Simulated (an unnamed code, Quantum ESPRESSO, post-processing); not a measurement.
# From contact to tunnelling: vacuum gaps between two Ir(111) faces, part 2 of 2

How fast does transmission decay with width? The series: vacuum gaps between two Ir(111) faces.

Quantum ESPRESSO 7.5; plane-wave DFT, LDA, GBRV ultrasoft pseudopotentials; cross-check by the unnamed code with PAW datasets.

So far. Step 9 (Transmission with pwcond.x, 5.5 Å): T goes from 0.196 to 0.0224, a factor of 8.8. Step 10 (Cross-check with the unnamed code, 5.5 Å): the unnamed code finds T = 0.0408 against pwcond's 0.0224.

**11. Self-consistent run, 6.5 Å**

Level of this step: plane-wave DFT, LDA, GBRV ultrasoft pseudopotentials (Quantum ESPRESSO 7.5).

Contents of j3.scf.in:

```
&control
  prefix = 'j3.scf'
  outdir = './out'
  pseudo_dir = './pseudo'
  calculation = 'scf'
  tprnfor = .true.
/
&system
  ibrav = 0
  nat = 18
  ntyp = 1
  ecutwfc = 40
  ecutrho = 200
  occupations = 'smearing'
  smearing = 'mv'
  degauss = 0.01
/
&electrons
  conv_thr = 1e-07
  mixing_beta = 0.25
  electron_maxstep = 120
  mixing_mode = 'local-TF'
/
ATOMIC_SPECIES
  Ir  192.2170  ir_lda_v1.2.uspp.F.UPF
CELL_PARAMETERS angstrom
  2.73650324319194 0.00000000000000 0.00000000000000
  1.36825162159597 2.36988132614272 0.00000000000000
  0.00000000000000 0.00000000000000 44.48387420998548
ATOMIC_POSITIONS crystal
  Ir  0.000000000000 0.000000000000 0.000000000000
  Ir  0.333333333000 0.333333333000 0.050228213739
  Ir  0.666666667000 0.666666667000 0.100456427478
  Ir  0.000000000000 0.000000000000 0.150684641217
  Ir  0.333333333000 0.333333333000 0.200912854957
  Ir  0.666666667000 0.666666667000 0.251141068696
  Ir  0.000000000000 0.000000000000 0.301369282435
  Ir  0.333333333000 0.333333333000 0.351597496174
  Ir  0.666666667000 0.666666667000 0.401825709913
  Ir  0.000000000000 0.000000000000 0.547946076348
  Ir  0.333333333000 0.333333333000 0.598174290087
  Ir  0.666666667000 0.666666667000 0.648402503826
  Ir  0.000000000000 0.000000000000 0.698630717565
  Ir  0.333333333000 0.333333333000 0.748858931304
  Ir  0.666666667000 0.666666667000 0.799087145043
  Ir  0.000000000000 0.000000000000 0.849315358783
  Ir  0.333333333000 0.333333333000 0.899543572522
  Ir  0.666666667000 0.666666667000 0.949771786261
K_POINTS automatic
  10 10 1 0 0 0
```

Started as:

```sh
OMP_NUM_THREADS=1 mpirun -n 4 pw.x -nk 4 -in j3.scf.in > j3.scf.out
```

Numbers from this step:

```
free energy  : -44541.0141 eV
Fermi energy : 20.99 eV
```

**12. Transmission with pwcond.x, 6.5 Å**

Contents of j3.cond.in:

```
&inputcond
  outdir = './out'
  prefixt = 'j3.scf'
  tran_file = 'j3.cond.dat'
  bdl = 2.4494897445
  bds = 16.2557359728
  ikind = 1
  ewind = 4.0
  epsproj = 1e-05
  nz1 = 7
  energy0 = 0.4
  denergy = -0.4
/
10
  0.00000000 0.00000000 0.01562500
  0.00000000 0.12500000 0.09375000
  0.00000000 0.25000000 0.09375000
  0.00000000 0.37500000 0.09375000
  0.00000000 0.50000000 0.04687500
  0.12500000 0.25000000 0.09375000
  0.12500000 0.37500000 0.18750000
  0.12500000 0.50000000 0.18750000
  0.25000000 0.50000000 0.09375000
  0.25000000 0.62500000 0.09375000
3
```

Started as:

```sh
OMP_NUM_THREADS=1 mpirun -n 4 pwcond.x -in j3.cond.in > j3.cond.out
```

Read from the output:

- transmission at the Fermi level, one spin: 0.001819
- conductance: 0.001819 G₀

Per spin; mean over the k mesh across the current. Table of transmission, zone mean by energy, zero at the Fermi level:

| energy (eV) | transmission, zone mean |
| --- | --- |
| -0.400 | 0.00143 |
| 0.000 | 0.00182 |
| 0.400 | 0.00156 |

The run is unpolarised; a magnetic state was not tried, may lie lower and would change T.

T goes from 0.0224 to 0.00182, a factor of 12.

**13. The same in the unnamed code, 6.5 Å**

Level of this step: plane-wave DFT, LDA, unnamed-code PAW (unnamed code).

Contents of input.yaml:

```yaml
crystal:
  lattice:
    - [2.7365032432, 0.0, 0.0]
    - [1.3682516216, 2.3698813261, 0.0]
    - [0.0, 0.0, 44.48387421]
  atoms:
    - { symbol: Ir, position: [0.0, 0.0, 0.0] }
    - { symbol: Ir, position: [0.333333333, 0.333333333, 0.0502282137] }
    - { symbol: Ir, position: [0.666666667, 0.666666667, 0.1004564275] }
    - { symbol: Ir, position: [0.0, 0.0, 0.1506846412] }
    - { symbol: Ir, position: [0.333333333, 0.333333333, 0.200912855] }
    - { symbol: Ir, position: [0.666666667, 0.666666667, 0.2511410687] }
    - { symbol: Ir, position: [0.0, 0.0, 0.3013692824] }
    - { symbol: Ir, position: [0.333333333, 0.333333333, 0.3515974962] }
    - { symbol: Ir, position: [0.666666667, 0.666666667, 0.4018257099] }
    - { symbol: Ir, position: [0.0, 0.0, 0.5479460763] }
    - { symbol: Ir, position: [0.333333333, 0.333333333, 0.5981742901] }
    - { symbol: Ir, position: [0.666666667, 0.666666667, 0.6484025038] }
    - { symbol: Ir, position: [0.0, 0.0, 0.6986307176] }
    - { symbol: Ir, position: [0.333333333, 0.333333333, 0.7488589313] }
    - { symbol: Ir, position: [0.666666667, 0.666666667, 0.799087145] }
    - { symbol: Ir, position: [0.0, 0.0, 0.8493153588] }
    - { symbol: Ir, position: [0.333333333, 0.333333333, 0.8995435725] }
    - { symbol: Ir, position: [0.666666667, 0.666666667, 0.9497717863] }
kpoints:
  mp_grid: { grid: [10, 10, 1] }
hamiltonian:
  xc: lda
scf:
  occupations: { method: fermi_dirac, width: 0.1 }
  convergence: { dr2_threshold: 1.0e-08 }
output:
  transmission: { leads: [[0, 3]], e_range: [-0.4, 0.4], de: 0.4, kmesh: [8, 8] }
  write_potential: true
  write_density: true
  volumetric_format: npy
```

Started as:

```sh
dft run input.yaml --threads 4 --pin off --max-ram 16384MiB --backend cpu --events-out ev --progress --plain --runs-dir out
```

Wall time 20 s (4 threads); peak memory 1.4 GiB.

This step gave:

| Quantity | Value |
| --- | --- |
| free energy | -209938.3882 eV |
| energy at zero smearing | -209938.0888 eV |
| smearing term TS | 0.5988 eV |
| Fermi energy | 21.77 eV |
| transmission at the Fermi level, one spin | 0.002561 |
| step of the lead's Hamiltonian over a period | 6.3 meV |

Per spin; mean over the k mesh across the current. The transmission, zone mean by energy, zero at the Fermi level:

| energy (eV) | transmission, zone mean |
| --- | --- |
| -0.400 | 0.00144 |
| 0.000 | 0.00256 |
| 0.400 | 0.00147 |

The unnamed code finds T = 0.00256 against pwcond's 0.00182.

**14. The series side by side**

All levels:

| level | T by pwcond | T by the unnamed code | lead channels |
| --- | --- | --- | --- |
| 3.5 Å | 0.7761 | 0.7774 | 2 |
| 4.5 Å | 0.1963 | 0.1857 | 2 |
| 5.5 Å | 0.02241 | 0.04079 | 2 |
| 6.5 Å | 0.001819 | 0.002561 | 2 |

**15. A check by hand**

For the narrowest barrier, the Landauer sum over the mesh, Σ w T = 0.1875 × 1.04 + 0.1875 × 0.791 + 0.0938 × 1 + … = 0.7761.

G = 0.776 × 77.48 µS = 60.1 µS a cell. Times the area of 6.485 Å², the resistance-area product is A/G = 1.08 fΩ m², the leads' contact resistance included.

κ = ln(T₁/T₂)/(2Δd) = ln(0.02241/0.001819)/(2 × 1 Å) = 1.26 1/Å.

**16. Outcome**

* conductance a cell at 3.5 Å: 0.776 G₀
* conductance a cell at 4.5 Å: 0.196 G₀
* conductance a cell at 5.5 Å: 0.0224 G₀
* conductance a cell at 6.5 Å: 0.00182 G₀
* fall of ln T per Å over the last interval: 2.51

What this shows: The conductance goes from 0.776 G₀ at 3.5 Å to 0.00182 G₀ at 6.5 Å (LDA, GBRV ultrasoft). Interval by interval ln T falls by 1.37, 2.17 and 2.51 per Å. The last interval gives κ = 1.26 1/Å in T ∝ exp(−2κd), an apparent barrier of (κ/0.512)² = 6.0 eV. The unnamed code follows the series within a factor of 1.82. Points with over 2.5 times the mean carry up to 52 % of T, so the means lean on few points, and the mesh was not tested. The geometries are as built, not relaxed, and the leads are short. Semilocal functionals lack the image potential in a vacuum gap. Spin-orbit coupling is left out; depending on the atoms that carry the levels of interest, it can split and shift them by tenths of an eV to an eV or more.

[Logs are printed without paths, hosts, clocks, repeated set-up lines and the standing remarks that a program may print on its own settings, such as how far it seeks lower states.]

[Hosts, paths, dates, database ids (printed as entryN), source tags and the programs' standing remarks are cut or masked in the printed files.]

[Maps of the electrostatic potential energy from the unnamed code leave out the sawtooth potential of an applied field or a dipole correction, so their vacuum need not be flat; planar profiles and work functions include it.]
